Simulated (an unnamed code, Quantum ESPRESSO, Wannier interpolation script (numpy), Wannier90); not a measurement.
# free-standing triangular Os monolayer, spacing 2.904 A: intrinsic Hall effects

Wanted: a Wannier model of free-standing triangular Os monolayer, spacing 2.904 A with spin–orbit coupling, checked against the run, and its Hall response.

Calculated with the unnamed code; PBE, plane waves, spinors with spin–orbit coupling; Wannier interpolation.

Most raw output is cut from this account.

### 1. The structure

The cell holds 1 atom: 1 Os. Cell: a = 2.904 Å, b = 2.904 Å, c = 14.000 Å, α = 90.0°, β = 90.0°, γ = 120.0°. model lattice. Vacuum lies along c.

As a file:

```cif
data_structure
_symmetry_space_group_name_H-M 'P 1'
_symmetry_Int_Tables_number 1
_cell_length_a 2.9040
_cell_length_b 2.9040
_cell_length_c 14.0000
_cell_angle_alpha 90.000
_cell_angle_beta 90.000
_cell_angle_gamma 120.000
_cell_volume 102.25
loop_
_atom_site_label
_atom_site_type_symbol
_atom_site_fract_x
_atom_site_fract_y
_atom_site_fract_z
_atom_site_occupancy
Os1 Os 0.00000 0.00000 0.50000 1
```

 

### 2. The state with spin–orbit coupling

Anomalous and spin Hall currents need spin–orbit coupling here, so the states are spinors from the start. The run fixes the density and the energy scale for the windows of the Wannier step. With the coupling on, the direction of the moments lowers the symmetry and decides which components may be finite. A path through the zone is solved too, as a test for the model.

Starting order: parallel moments, majority spin along (0.00, 0.00, 1.00).

input.yaml reads:

```yaml
crystal:
  lattice:
    - [2.904, 0.0, 0.0]
    - [-1.452, 2.514938, 0.0]
    - [0.0, 0.0, 14.0]
  atoms:
    - { symbol: Os, position: [0.0, 0.0, 0.5], spin: 1.0, spin_axis: [0.0, 0.0, 1.0] }
kpoints:
  mp_grid: { grid: [8, 8, 1] }
  band_path:
    path:
      - [0.0, 0.0, 0.0]
      - [0.499999983, 2.26e-08, 0.0]
      - [0.333333322, 0.3333333672, 0.0]
      - [0.0, 0.0, 0.0]
    npoints: 15
scf:
  occupations: { method: fermi_dirac, width: 0.05 }
  n_extra_bands: 12
  max_iter: 120
hamiltonian:
  xc: pbe
  pseudopotentials: { kind: nc_fr }
magnetization:
  noncollinear: true
  spin_orbit: true
basis:
  ecutwfc: 810.0
output:
  write_bands: true
  eigenvalues: true
checkpoint:
  write: ck
```

Command:

```bash
dft run input.yaml --threads 2 --pin off --max-ram 6144MiB --backend cpu --events-out ev --progress --plain --runs-dir out
```

Elapsed: 42 s, on 2 threads of Arm Neoverse V2, shared host; peak memory 0.64 GiB.

Numbers from this step:

- Fermi energy: -1.053 eV
- magnetization: 1.780 μB

Spin moment about the atom, smooth weight 0.5 Å wide by atom:

| atom | x (μB) | y (μB) | z (μB) | size |
| --- | --- | --- | --- | --- |
| Os1 | 0.00 | 0.00 | 1.21 | 1.21 |

The run ends ferromagnetic, in the typed pattern.

The cutoff lies under the one recommended for these potentials, to save time; total energies need not be converged at it.

### 3. Wannier functions

Hall sums need up to millions of k-points, far too many to solve directly. Wannier functions carry the Hamiltonian from a coarse mesh to any point. States in the frozen window are kept exactly on the mesh, and the wide outer window gives the s and p orbitals states to project on.

Trial orbitals: Os 6s, Os 6p and Os 5d (18 spinor functions). The windows are counted from the Fermi energy of the run before: outer to 38.0 eV above it, frozen to 3.0 eV.

input.yaml, the sections that differ from step 2:

```yaml
kpoints:
  mp_grid: { grid: [8, 8, 1] }
checkpoint:
  read: ck
  post_process_only: true
output:
  wannier:
    kmesh: [5, 5, 1]
    projections:
      - { species: Os, l: s, shell: 6 }
      - { species: Os, l: p, shell: 6 }
      - { species: Os, l: d, shell: 5 }
    seedname: w
    disentanglement:
      window: [-7.58, 36.95]
      frozen_window: [-7.58, 1.95]
      conv_tol: 1.0e-07
      mix: 1.0
    minimise: true
    conv_tol: 1.0e-05
    max_iter: 1500
    write_tb: true
    ahc: { kmesh: [20, 20, 1], sigma_tolerance_s_per_cm: 10.0 }
# crystal, scf, hamiltonian, magnetization, basis: as in step 2
```

Run time: 3.5 min. Hardware: 2 threads; peak memory 1.6 GiB.

Numbers from this step:

```yaml
gauge_invariant_spread: 16.86 Å²
total_spread: 21.19 Å²
line_searches_of_the_spread: 47
subspace_iterations: 92
mean_miss_of_frozen_states_between_mesh_points: 0.02453 eV
```

w.ahc.toml

```text
mesh = [20, 20, 1]
sigma_tolerance_s_per_cm = 10.0
# the errors of sigma are of its sum over the zone: they say nothing of the Wannier model that is summed
dis_n_iter = 92
dis_converged = true
minimise_n_iter = 47
minimise_converged = true
minimise_end = "settled"
b_vectors_match_mmn = true
fermi_source = "both-meshes"

[[fermi]]
fermi_ev = -1.0163
sigma_source = "wannier-interpolation"
sigma_s_per_cm = [-0.0223, -0.0420, -310.7796]

[fermi.scan]
fermi_ev = -1.0163
bz_sum = "stratified"
sigma_s_per_cm = [-0.0223, -0.0420, -310.7796]
sigma_error_s_per_cm = [0.0217, 0.0212, 1.5491]
stratified_sigma_s_per_cm = [-0.0223, -0.0420, -310.7796]
stratified_standard_error_s_per_cm = [0.0217, 0.0212, 1.5491]
near_crossing_error_s_per_cm = 1.0267
filled_states_min_max = [6, 10]
cells_refined = 0

[fermi.scan.terms_ang2]
omega_bar = [0.0000, -0.0000, -0.0019]
d_a = [0.0000, 0.0001, 0.0097]
d_d = [0.0000, 0.0000, 1.2976]
```

### 4. Interpolation on dense meshes

The Berry curvature peaks sharply where spin–orbit coupling splits states near the Fermi energy, so the sum is repeated on finer meshes, and a temperature smooths the occupation step.

A script picks the subspace from the projections, lowers the spread by a short descent, and takes spin and orbital operators from the orthonormalised projections. Pairs of states closer than 0.02 eV are damped in the spin and orbital sums (the key broadening serves the optics alone). Meshes are rounded to multiples of the Wannier mesh, and the results are averaged over the point group, which imposes its zeros and equalities. The tops of the windows are set anew from the energies on the Wannier mesh. The cell holds 14.0 Å along the normal, vacuum included. Logs give S/cm of that cell; tables and results give the sheet's conductance, and components with a current or field along the normal have no meaning. The axis is that of the majority spin, which the programs print as a positive magnetization.

berry.in reads:

```
seed = w
model = projections
fermi_energy = -1.05306
temperature = 200
threads = 2
electrons = 8
moments = -0.000 -0.000 1.208
meshes = 65 65 1  140 140 1  210 210 1
reduce_mesh = true
outer_window = -7.58 36.92
frozen_window = -7.58 1.95
subspace_iterations = 15
spread_steps = 150
start = atomic
broadening = 0.2
plane = -0.5 -0.5 -0.0  1 0 0  0 1 0
plane_points = 61
node_window = 0.2
node_mesh = 14
tight_binding_limit = true
bands_file = bands.tsv
path = 0 0 0  0.49999998 2.26e-08 0  0.33333332 0.33333337 0  0 0 0
check_window = 1.5
```

Command:

```bash
python berry.py berry.in
```

Wall time 7.4 s (2 threads); peak memory 0.33 GiB.

The model's spin moment lies too far from the self-consistent one (limit: 5 % plus 0.06 μB), so its sums are not taken as properties.

Read from the output:

```yaml
least_singular_value_of_the_projections: 0.09389
miss_along_the_path_near_the_fermi_energy_r_m_s: 0.03169 eV
miss_along_the_path_near_the_fermi_energy_largest: 0.2408 eV
```

### 5. The same on the program's own minimised functions

The Hall conductivity doesn't hang on the choice of functions if both span the same states, so a second set is a check.

berry.in reads:

```
seed = w
model = tb_file
fermi_energy = -1.05306
temperature = 200
threads = 2
electrons = 8
moments = -0.000 -0.000 1.208
meshes = 65 65 1  140 140 1
all_quantities = false
reduce_mesh = true
bands_file = bands.tsv
path = 0 0 0  0.49999998 2.26e-08 0  0.33333332 0.33333337 0  0 0 0
check_window = 1.5
```

Command:

```bash
python berry.py berry.in
```

It took 1.3 s on 2 threads; peak memory 0.08 GiB.

Numbers from this step:

| Quantity | Value |
| --- | --- |
| miss along the path near the Fermi energy, r.m.s. | 0.03463 eV |
| total spread | 21.19 Å² |

On the same mesh the Hall value goes from -1.20 to -1.10 e²/h, a change of 8.4 %. The Nernst value goes from 0.017 to 0.19 nA/K.

### 6. A variant

One choice of the model is changed to see whether the results hang on it: another start of the spread descent.

berry.in reads:

```
seed = w
model = projections
fermi_energy = -1.05306
temperature = 200
threads = 2
electrons = 8
moments = -0.000 -0.000 1.208
meshes = 65 65 1  140 140 1
reduce_mesh = true
outer_window = -7.58 36.92
frozen_window = -7.58 1.95
subspace_iterations = 15
spread_steps = 150
broadening = 0.2
start = sp3
bands_file = bands.tsv
path = 0 0 0  0.49999998 2.26e-08 0  0.33333332 0.33333337 0  0 0 0
check_window = 1.5
```

Command:

```bash
python berry.py berry.in
```

It took 5.8 s on 2 threads; peak memory 0.33 GiB.

This step gave:

```yaml
gauge_invariant_spread: 16.10 Å²
miss_along_the_path_near_the_fermi_energy_r_m_s: 0.03271 eV
miss_along_the_path_near_the_fermi_energy_largest: 0.2554 eV
total_spread: 20.26 Å²
```

On the same mesh the Hall value goes from -1.20 to -1.19 e²/h, a change of 0.61 %, so on this mesh it hardly hangs on this choice. The Nernst value goes from 0.017 to 0.016 nA/K.

### 7. A changed input

One choice of the model is changed to see whether the results hang on it: a long subspace iteration.

berry.in, as its differences from that of step 6:

```diff
@@ -11,6 +11,6 @@
 frozen_window = -7.58 1.95
-subspace_iterations = 15
 spread_steps = 150
+start = atomic
 broadening = 0.2
-start = sp3
+subspace_iterations = 120
 bands_file = bands.tsv
```

Command:

```bash
python berry.py berry.in
```

Wall time 17 s (2 threads); peak memory 0.33 GiB.

This step gave:

- gauge-invariant spread: 16.08 Å²
- miss along the path near the Fermi energy, r.m.s.: 0.03699 eV
- miss along the path near the Fermi energy, largest: 0.2995 eV
- total spread: 20.20 Å²

On the same mesh the Hall value goes from -1.20 to -1.19 e²/h, a change of 0.69 %, so on this mesh it hardly hangs on this choice. The Nernst value goes from 0.017 to 0.050 nA/K.

### 8. Results

```yaml
hall_conductivities: none obtained
```

No Hall value is taken from this chain: the model's moment is off, as told above.

[Logs and program files are shortened in this print: banners, set-up blocks, solver, clock and traceback lines can be left out without a mark of their own.]

[Logs are printed without paths, hosts, clocks, repeated set-up lines and the standing remarks that a program may print on its own settings, such as how far it seeks lower states.]

[Hosts, paths, dates, database ids (printed as entryN), source tags and the programs' standing remarks are cut or masked in the printed files.]

[Where a cell is said to come from a database of computed structures, the database is the Materials Project.]

[Lattice constants of own cells that a recipe calls measured were typed without a cited source.]

[This study's Quantum ESPRESSO runs used version 7.5.]
